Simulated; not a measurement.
# Current against voltage: C2, between In atomic chains

Wanted: I(V), the voltage drop and T(E, V).

Main program and level: unnamed code; DFT PBE, plane waves, PAW; relaxation of a junction, electrodes held but for their tips, in the first sound run; inputs show where later runs differ.

## 1. The structure

The cell holds 32 atoms: 30 In and 2 C. Cell: a = 6.000 Å, b = 6.000 Å, c = 99.192 Å, α = 90.0°, β = 90.0°, γ = 90.0°. Electrodes: In atomic chain; the apex atoms were set 5.392 Å apart. Regions: lower lead, 15 atoms (15 In); bridge, 2 atoms (2 C); upper lead, 15 atoms (15 In). Vacuum lies along a, b and c.

## 2. Relaxing the junction

The bridge and the electrodes' tips relax, while 26 atoms stay at the lead's spacing, so that the ends still repeat as a lead. The cutoff is set under the files' recommended one to save time.

input.yaml reads:

```yaml
crystal:
  lattice:
    - [6.0, 0.0, 0.0]
    - [0.0, 6.0, 0.0]
    - [0.0, 0.0, 99.192]
  atoms:
    - { symbol: In, position: [0.5, 0.5, 0.0] }
    - { symbol: In, position: [0.5, 0.5, 0.028732156] }
    - { symbol: In, position: [0.5, 0.5, 0.057464312] }
    - { symbol: In, position: [0.5, 0.5, 0.086196467] }
    - { symbol: In, position: [0.5, 0.5, 0.114928623] }
    - { symbol: In, position: [0.5, 0.5, 0.143660779] }
    - { symbol: In, position: [0.5, 0.5, 0.172392935] }
    - { symbol: In, position: [0.5, 0.5, 0.201125091] }
    - { symbol: In, position: [0.5, 0.5, 0.229857247] }
    - { symbol: In, position: [0.5, 0.5, 0.258589402] }
    - { symbol: In, position: [0.5, 0.5, 0.287321558] }
    - { symbol: In, position: [0.5, 0.5, 0.316053714] }
    - { symbol: In, position: [0.5, 0.5, 0.34478587] }
    - { symbol: In, position: [0.5, 0.5, 0.373518026] }
    - { symbol: In, position: [0.5, 0.5, 0.402250181] }
    - { symbol: C, position: [0.5, 0.5, 0.423128881] }
    - { symbol: C, position: [0.5, 0.5, 0.435730704] }
    - { symbol: In, position: [0.5, 0.5, 0.456609404] }
    - { symbol: In, position: [0.5, 0.5, 0.48534156] }
    - { symbol: In, position: [0.5, 0.5, 0.514073716] }
    - { symbol: In, position: [0.5, 0.5, 0.542805871] }
    - { symbol: In, position: [0.5, 0.5, 0.571538027] }
    - { symbol: In, position: [0.5, 0.5, 0.600270183] }
    - { symbol: In, position: [0.5, 0.5, 0.629002339] }
    - { symbol: In, position: [0.5, 0.5, 0.657734495] }
    - { symbol: In, position: [0.5, 0.5, 0.686466651] }
    - { symbol: In, position: [0.5, 0.5, 0.715198806] }
    - { symbol: In, position: [0.5, 0.5, 0.743930962] }
    - { symbol: In, position: [0.5, 0.5, 0.772663118] }
    - { symbol: In, position: [0.5, 0.5, 0.801395274] }
    - { symbol: In, position: [0.5, 0.5, 0.83012743] }
    - { symbol: In, position: [0.5, 0.5, 0.858859585] }
kpoints:
  mp_grid: { grid: [1, 1, 1] }
scf:
  occupations: { method: fermi_dirac, width: 0.1 }
hamiltonian:
  xc: pbe
relax:
  constraints:
    - { sites: [0, 1, 2, 3, 4, 5, 6, 7, 8, 9, 10, 11, 12, 19, 20, 21, 22, 23, 24, 25, 26, 27, 28, 29, 30, 31] }
  f_tol: 0.07
  max_steps: 30
basis:
  ecutwfc: "340 eV"
```

On the command line:

```
dft run input.yaml --threads 4 --pin off --max-ram 16384MiB --backend cpu --events-out ev --progress --plain --runs-dir out
```

Numbers of over 12 decimals in the logs are rounded to 6 here.

What it wrote:

```text
Warning: basis.ecutwfc = 340 eV is below the records' recommended 420 eV, and the density's cutoff is lower with it unless basis.ecutrho_ratio is high enough to keep the records' density cutoff: compare with a run at a higher cutoff
Engine: dft, aarch64-unknown-linux-gnu
Pseudopotentials: kind: paw
Pseudopotential: In, paw, valence charge 13, recommended cutoff 420 eV (normal), In.paw
Pseudopotential: C, paw, valence charge 4, recommended cutoff 420 eV (normal), C.paw
Functional definition: PBE
  parameter kappa = 0.804
  parameter beta = 0.066725
  exchange = pbe_x(kappa = kappa, mu = beta*pi^2/3)
  correlation = pbe_c(beta = beta)
Crystal: 32 atoms, lattice volume = 3570.912 Å³
Basis set: ecut = 340 eV, 50599 PW (Γ), exchange–correlation on 80×80×1200 points (8 copies of the dense FFT grid, shifted against one another)
Bands: 239, of which v1, the nominal top of the filled ones, is band 199 counted from 1 (198 counted from 0)
Symmetry: 16 space group operations
Space group: P4/mmm (ITA 123), of the structure as read, at distance tolerance 1.5e-4 Å
k-points: 1
Non-local potential: In, projectors of the file, l = 0: 2, l = 1: 2, l = 2: 2, l = 3: 2
Non-local potential: C, projectors of the file, l = 0: 2, l = 1: 2, l = 2: 1
PAW form: soft (Blöchl's): semilocal exchange-correlation on the pseudo side does not see the compensation charge
PAW one-centre angular grid: In, 590 points (default); XC on 64 Gauss nodes
PAW one-centre angular grid: C, 110 points (default); XC on 64 Gauss nodes
Initial density: superposition of atomic densities (neutral atoms: chi_scale 0, normalization atom), corrected by the library's trained network
Initial wavefunctions: pseudopotential atomic-orbital guess
Functional: x = pbe(κ = 0.804, μ = 0.219515), c = pbe(β = 0.066725)
SCF iter   1: F=—  HF=-168394.714086 eV  |F-HF|=—  |Δ(HF+E_count)|=         —  Δρ=3.73e-3  dr2=1.20e2  ethr=1.77e-3  ⟨swp⟩=5.0  Hψ=791  notcnv=0
preconditioner: auto → LDOS  [metal: Δε(μ)=0.158 eV  Ē_g=13.394 eV  σ=0.100 eV  W_gap=0.35  n_scr=402 (ndim 8)  ℏωp=12.4 eV  f_vac=0.527  D(μ)=56.51/eV (n_scr^D=316)  β→1.0]
SCF iter   2: F=—  HF=-168395.490689 eV  |F-HF|=—  |Δ(HF+E_count)|=   7.77e-1  Δρ=6.30e-3  dr2=3.44e2  ethr=1.77e-3  ⟨swp⟩=4.0  Hψ=357  notcnv=0  recentre
SCF iter   3: F=—  HF=-168394.311587 eV  |F-HF|=—  |Δ(HF+E_count)|=    1.18e0  Δρ=2.45e-3  dr2=4.87e1  ethr=1.77e-3  ⟨swp⟩=4.0  Hψ=309  notcnv=0
SCF iter   4: F=—  HF=-168394.073290 eV  |F-HF|=—  |Δ(HF+E_count)|=   2.38e-1  Δρ=9.74e-4  dr2=8.70e0  ethr=1.77e-3  ⟨swp⟩=1.0  Hψ=275  notcnv=0
SCF iter   5: F=—  HF=-168394.051555 eV  |F-HF|=—  |Δ(HF+E_count)|=   2.17e-2  Δρ=4.26e-4  dr2=1.19e0  ethr=1.77e-3  ⟨swp⟩=1.0  Hψ=239  notcnv=0
SCF iter   6: F=—  HF=-168394.048556 eV  |F-HF|=—  |Δ(HF+E_count)|=   3.00e-3  Δρ=1.32e-4  dr2=2.65e-2  ethr=3.00e-4  ⟨swp⟩=1.0  Hψ=239  notcnv=0
SCF iter   7: F=—  HF=-168394.046895 eV  |F-HF|=—  |Δ(HF+E_count)|=   1.66e-3  Δρ=6.28e-5  dr2=2.82e-3  ethr=6.66e-6  ⟨swp⟩=1.0  Hψ=239  notcnv=0
SCF iter   8: F=—  HF=-168394.046891 eV  |F-HF|=—  |Δ(HF+E_count)|=   3.87e-6  Δρ=3.38e-5  dr2=2.85e-3  ethr=7.09e-7  ⟨swp⟩=2.0  Hψ=262  notcnv=0
SCF iter   9: F=—  HF=-168394.046875 eV  |F-HF|=—  |Δ(HF+E_count)|=   1.58e-5  Δρ=1.38e-5  dr2=2.16e-4  ethr=7.09e-7  ⟨swp⟩=1.0  Hψ=239  notcnv=0
SCF iter  10: F=-168394.046799 eV  HF=-168394.046874 eV  |F-HF|=7.45e-5  |Δ(HF+E_count)|=   1.43e-6  Δρ=7.67e-6  dr2=7.66e-5  ethr=2.51e-8  ⟨swp⟩=3.0  Hψ=714  notcnv=0
SCF 1 converged in 10 iterations: F = -168394.046799 eV  dr2 = 7.66e-5
  greatest PAW one-centre occupation: 0.983 electrons in one spin orbital (limit 2), on the In atom at site 14 (counted from 0), in its partial waves of l = 2
relax step   1: F+E_penalty+E_count = -168394.04679947 eV  Δ(F+E_penalty+E_count) = +0.000e0 eV  max|allowed force component| = 1.149e0 eV/Å  Δτ_max = 0.0000 Å  (10 SCF iters, dr2 threshold 1.00e-4 eV, accepted)
Initial density: handed on by an earlier stage of this run
Initial wavefunctions: those handed on with the density
iter 1 solved again at ethr=8.15e-6 eV; its pass at ethr=3.10e-3 eV (dr2=3.24e-2 eV) is discarded
SCF iter   1: F=—  HF=-168394.061309 eV  |F-HF|=—  |Δ(HF+E_count)|=         —  Δρ=3.19e-4  dr2=3.43e-2  ethr=8.15e-6  ⟨swp⟩=2.0  Hψ=594  notcnv=0
preconditioner: auto → LDOS  [metal: Δε(μ)=0.096 eV  Ē_g=13.269 eV  σ=0.100 eV  W_gap=0.23  n_scr=402 (ndim 8)  ℏωp=12.4 eV  f_vac=0.546  D(μ)=65.03/eV (n_scr^D=376)  β→1.0]
SCF iter   2: F=—  HF=-168394.058322 eV  |F-HF|=—  |Δ(HF+E_count)|=   2.99e-3  Δρ=1.89e-4  dr2=2.16e-3  ethr=8.15e-6  ⟨swp⟩=2.0  Hψ=274  notcnv=0
SCF iter   3: F=—  HF=-168394.057872 eV  |F-HF|=—  |Δ(HF+E_count)|=   4.49e-4  Δρ=6.14e-5  dr2=4.62e-4  ethr=5.44e-7  ⟨swp⟩=3.0  Hψ=470  notcnv=0
SCF iter   4: F=—  HF=-168394.057819 eV  |F-HF|=—  |Δ(HF+E_count)|=   5.37e-5  Δρ=2.32e-5  dr2=1.34e-4  ethr=1.16e-7  ⟨swp⟩=2.0  Hψ=438  notcnv=0
SCF iter   5: F=-168394.057782 eV  HF=-168394.057817 eV  |F-HF|=3.55e-5  |Δ(HF+E_count)|=   1.33e-6  Δρ=2.08e-5  dr2=4.43e-5  ethr=2.07e-8  ⟨swp⟩=2.0  Hψ=725  notcnv=0
SCF 2 converged in 5 iterations: F = -168394.057782 eV  dr2 = 4.43e-5
  greatest PAW one-centre occupation: 0.983 electrons in one spin orbital (limit 2), on the In atom at site 17 (counted from 0), in its partial waves of l = 2
relax step   2: F+E_penalty+E_count = -168394.05778176 eV  Δ(F+E_penalty+E_count) = -1.098e-2 eV  max|allowed force component| = 1.986e-1 eV/Å  Δτ_max = 0.0130 Å  (5 SCF iters, dr2 threshold 8.25e-5 eV, accepted)
SCF iter   1: F=—  HF=-168394.060339 eV  |F-HF|=—  |Δ(HF+E_count)|=         —  Δρ=9.29e-5  dr2=4.18e-3  ethr=1.71e-5  ⟨swp⟩=2.0  Hψ=318  notcnv=0
preconditioner: auto → LDOS  [metal: Δε(μ)=0.096 eV  Ē_g=13.269 eV  σ=0.100 eV  W_gap=0.23  n_scr=402 (ndim 8)  ℏωp=12.4 eV  f_vac=0.546  D(μ)=65.01/eV (n_scr^D=376)  β→1.0]
SCF iter   2: F=—  HF=-168394.060250 eV  |F-HF|=—  |Δ(HF+E_count)|=   8.88e-5  Δρ=5.30e-5  dr2=3.25e-4  ethr=1.05e-6  ⟨swp⟩=2.0  Hψ=304  notcnv=0
SCF iter   3: F=—  HF=-168394.060221 eV  |F-HF|=—  |Δ(HF+E_count)|=   2.87e-5  Δρ=3.30e-5  dr2=9.35e-5  ethr=8.17e-8  ⟨swp⟩=3.0  Hψ=443  notcnv=0
SCF iter   4: F=—  HF=-168394.058305 eV  |F-HF|=—  |Δ(HF+E_count)|=   1.92e-3  Δρ=9.17e-6  dr2=1.87e-5  ethr=2.35e-8  ⟨swp⟩=3.0  Hψ=447  notcnv=0
SCF iter   5: F=—  HF=-168394.058305 eV  |F-HF|=—  |Δ(HF+E_count)|=   3.27e-7  Δρ=4.54e-6  dr2=2.34e-6  ethr=4.70e-9  ⟨swp⟩=2.0  Hψ=458  notcnv=0
SCF iter   6: F=—  HF=-168394.058305 eV  |F-HF|=—  |Δ(HF+E_count)|=   2.21e-7  Δρ=1.40e-6  dr2=4.25e-7  ethr=5.88e-10  ⟨swp⟩=2.0  Hψ=438  notcnv=0
SCF iter   7: F=-168394.058305 eV  HF=-168394.058305 eV  |F-HF|=5.72e-8  |Δ(HF+E_count)|=   1.62e-8  Δρ=7.43e-7  dr2=7.48e-8  ethr=2.51e-11  ⟨swp⟩=4.0  Hψ=716  notcnv=0
SCF 3 converged in 7 iterations: F = -168394.058305 eV  dr2 = 7.48e-8
relax step   3: F+E_penalty+E_count = -168394.05830450 eV  Δ(F+E_penalty+E_count) = -5.227e-4 eV  max|allowed force component| = 1.393e-2 eV/Å  Δτ_max = 0.0062 Å  (7 SCF iters, accepted)
SCF converged after 7 iterations
Free energy (F): -168394.058305 eV
Harris-Foulkes:  -168394.058305 eV  (|F-HF|=5.72e-8)
Internal energy: -168392.015641 eV  (E = F + TS)
E sigma→0 (E₀):  -168393.036973 eV
Entropy (-TS):   -2.042664 eV (-63.833 meV/atom)
Fermi energy:    0.038690 eV
--- Per-component energies (eV) ---
  E_band       = -4896.367913
  E_kinetic    = 7390.105235
  E_local      = -143068.270631  (includes V_loc(G=0)·N_el)
  E_nonlocal   = 11020.319606
  E_hartree    = 65879.144629
  E_xc         = -6541.064164
  E_vxc        = -3064.090352  (∫ρ·V_xc dr)
  E_paw        = -124729.593829  (= ΣΔE_a)
  E_vpaw       = -8932.735380  (= ΣTr[D̂ρ^β])
  E_aug_tail   = 0.002306  (compensation charges beyond the density's cutoff)
  E_ewald      = 21657.341207
  E_smearing   = -2.042664  (= −TS)
  E_closure    = 0.000000  (closes the sum)
  Σ components = -168394.058305   (vs F -168394.058305, Δ=0.00e0)
--- Forces (eV/Å), atoms counted from 1 ---
  atom   1  In    -0.00000000    -0.00000000    -0.46687654
  atom   2  In     0.00000000     0.00000000     0.49244411
  atom   3  In    -0.00000000     0.00000000    -0.16880686
  atom   4  In     0.00000000     0.00000000    -0.17862902
  atom   5  In    -0.00000000    -0.00000000    -0.10930035
  atom   6  In     0.00000000     0.00000000    -0.02238487
  atom   7  In    -0.00000000     0.00000000     0.07102245
  atom   8  In     0.00000000     0.00000000     0.11250892
  atom   9  In     0.00000000     0.00000000     0.07262683
  atom  10  In     0.00000000     0.00000000    -0.03175169
  atom  11  In    -0.00000000     0.00000000    -0.14245756
  atom  12  In    -0.00000000     0.00000000    -0.13848417
  atom  13  In    -0.00000000     0.00000000    -0.07821401
  atom  14  In     0.00000000     0.00000000    -0.00410965
  atom  15  In     0.00000000     0.00000000     0.00038557
  atom  16  C     -0.00000000     0.00000000    -0.01393014
  atom  17  C     -0.00000000     0.00000000     0.01393014
  atom  18  In     0.00000000     0.00000000    -0.00038557
  atom  19  In     0.00000000     0.00000000     0.00410965
  atom  20  In    -0.00000000     0.00000000     0.07821401
  atom  21  In    -0.00000000     0.00000000     0.13848417
  atom  22  In    -0.00000000     0.00000000     0.14245756
  atom  23  In     0.00000000     0.00000000     0.03175169
  atom  24  In     0.00000000     0.00000000    -0.07262683
  atom  25  In     0.00000000     0.00000000    -0.11250892
  atom  26  In    -0.00000000     0.00000000    -0.07102245
  atom  27  In     0.00000000     0.00000000     0.02238487
  atom  28  In    -0.00000000    -0.00000000     0.10930035
  atom  29  In     0.00000000     0.00000000     0.17862902
  atom  30  In    -0.00000000     0.00000000     0.16880686
  atom  31  In     0.00000000     0.00000000    -0.49244411
  atom  32  In    -0.00000000    -0.00000000     0.46687654
  max |Σ_I F_I| component: 5.55e-17 eV/Å
--- Relaxed structure (3 steps of the walk, 3 accepted, 0 SCFs on fresh bases) ---
  F+E_penalty+E_count = -168394.05830450 eV   max|allowed force component| = 1.393e-2 eV/Å
  atoms:
    - { symbol: In, position: [0.5, 0.5, 2.1874998313393615e-10] }
    - { symbol: In, position: [0.5, 0.5, 0.028732] }
    - { symbol: In, position: [0.5, 0.5, 0.057464] }
    - { symbol: In, position: [0.5, 0.5, 0.086196] }
    - { symbol: In, position: [0.5, 0.5, 0.114929] }
    - { symbol: In, position: [0.5, 0.5, 0.143661] }
    - { symbol: In, position: [0.5, 0.5, 0.172393] }
    - { symbol: In, position: [0.5, 0.5, 0.201125] }
    - { symbol: In, position: [0.5, 0.5, 0.229857] }
    - { symbol: In, position: [0.5, 0.5, 0.258589] }
    - { symbol: In, position: [0.5, 0.5, 0.287322] }
    - { symbol: In, position: [0.5, 0.5, 0.316054] }
    - { symbol: In, position: [0.5, 0.5, 0.344786] }
    - { symbol: In, position: [0.5, 0.5, 0.373384] }
    - { symbol: In, position: [0.5, 0.5, 0.402089] }
    - { symbol: C, position: [0.5, 0.5, 0.423188] }
    - { symbol: C, position: [0.5, 0.5, 0.435672] }
    - { symbol: In, position: [0.5, 0.5, 0.456770] }
    - { symbol: In, position: [0.5, 0.5, 0.485476] }
    - { symbol: In, position: [0.5, 0.5, 0.514074] }
    - { symbol: In, position: [0.5, 0.5, 0.542806] }
    - { symbol: In, position: [0.5, 0.5, 0.571538] }
    - { symbol: In, position: [0.5, 0.5, 0.600270] }
    - { symbol: In, position: [0.5, 0.5, 0.629002] }
    - { symbol: In, position: [0.5, 0.5, 0.657734] }
    - { symbol: In, position: [0.5, 0.5, 0.686467] }
    - { symbol: In, position: [0.5, 0.5, 0.715199] }
    - { symbol: In, position: [0.5, 0.5, 0.743931] }
    - { symbol: In, position: [0.5, 0.5, 0.772663] }
    - { symbol: In, position: [0.5, 0.5, 0.801395] }
    - { symbol: In, position: [0.5, 0.5, 0.830127] }
    - { symbol: In, position: [0.5, 0.5, 0.858860] }
```

It took 30 s on 4 threads of Arm Neoverse V2, shared host; peak memory 2.2 GiB; 1.9 min of CPU time.

Relaxation path:

| step | energy less that of the first step (eV) | largest force component (eV/Å) |
| --- | --- | --- |
| 1 | 0.0000 | 1.1490 |
| 2 | -0.0110 | 0.1986 |
| 3 | -0.0115 | 0.0139 |

Forces are held to the 16 operations that the run works with; a distortion that breaks them can't arise in this run.

The atoms that moved most (Å):

| atom | dx | dy | dz | length |
| --- | --- | --- | --- | --- |
| In18 | 0.000 | 0.000 | 0.016 | 0.016 |
| In15 | 0.000 | 0.000 | -0.016 | 0.016 |
| In14 | 0.000 | 0.000 | -0.013 | 0.013 |
| In19 | 0.000 | 0.000 | 0.013 | 0.013 |
| C16 | 0.000 | 0.000 | 0.006 | 0.006 |
| C17 | 0.000 | 0.000 | -0.006 | 0.006 |

The relaxed structure:

```cif
data_structure
_symmetry_space_group_name_H-M 'P 1'
_symmetry_Int_Tables_number 1
_cell_length_a 6.0000
_cell_length_b 6.0000
_cell_length_c 99.1920
_cell_angle_alpha 90.000
_cell_angle_beta 90.000
_cell_angle_gamma 90.000
_cell_volume 3570.91
loop_
_atom_site_label
_atom_site_type_symbol
_atom_site_fract_x
_atom_site_fract_y
_atom_site_fract_z
_atom_site_occupancy
In1 In 0.50000 0.50000 0.00000 1
In2 In 0.50000 0.50000 0.02873 1
In3 In 0.50000 0.50000 0.05746 1
In4 In 0.50000 0.50000 0.08620 1
In5 In 0.50000 0.50000 0.11493 1
In6 In 0.50000 0.50000 0.14366 1
In7 In 0.50000 0.50000 0.17239 1
In8 In 0.50000 0.50000 0.20113 1
In9 In 0.50000 0.50000 0.22986 1
In10 In 0.50000 0.50000 0.25859 1
In11 In 0.50000 0.50000 0.28732 1
In12 In 0.50000 0.50000 0.31605 1
In13 In 0.50000 0.50000 0.34479 1
In14 In 0.50000 0.50000 0.37338 1
In15 In 0.50000 0.50000 0.40209 1
C16 C 0.50000 0.50000 0.42319 1
C17 C 0.50000 0.50000 0.43567 1
In18 In 0.50000 0.50000 0.45677 1
In19 In 0.50000 0.50000 0.48548 1
In20 In 0.50000 0.50000 0.51407 1
In21 In 0.50000 0.50000 0.54281 1
In22 In 0.50000 0.50000 0.57154 1
In23 In 0.50000 0.50000 0.60027 1
In24 In 0.50000 0.50000 0.62900 1
In25 In 0.50000 0.50000 0.65773 1
In26 In 0.50000 0.50000 0.68647 1
In27 In 0.50000 0.50000 0.71520 1
In28 In 0.50000 0.50000 0.74393 1
In29 In 0.50000 0.50000 0.77266 1
In30 In 0.50000 0.50000 0.80140 1
In31 In 0.50000 0.50000 0.83013 1
In32 In 0.50000 0.50000 0.85886 1
```

Numbers from this step:

* energy at zero smearing: -168393.0370 eV

The largest force component on a free atom ends at 0.014 eV/Å, under the limit of 0.07. The apex atoms end 5.42 Å apart, and their nearest bridge atoms lie at 2.09 Å (In–C) and 2.09 Å (In–C).

(Continued in part 2 of 2.)

[Logs are printed without paths, hosts, clocks, repeated set-up lines and the standing remarks that a program may print on its own settings, such as how far it seeks lower states.]

[Hosts, paths, dates, database ids (printed as entryN), source tags and the programs' standing remarks are cut or masked in the printed files.]
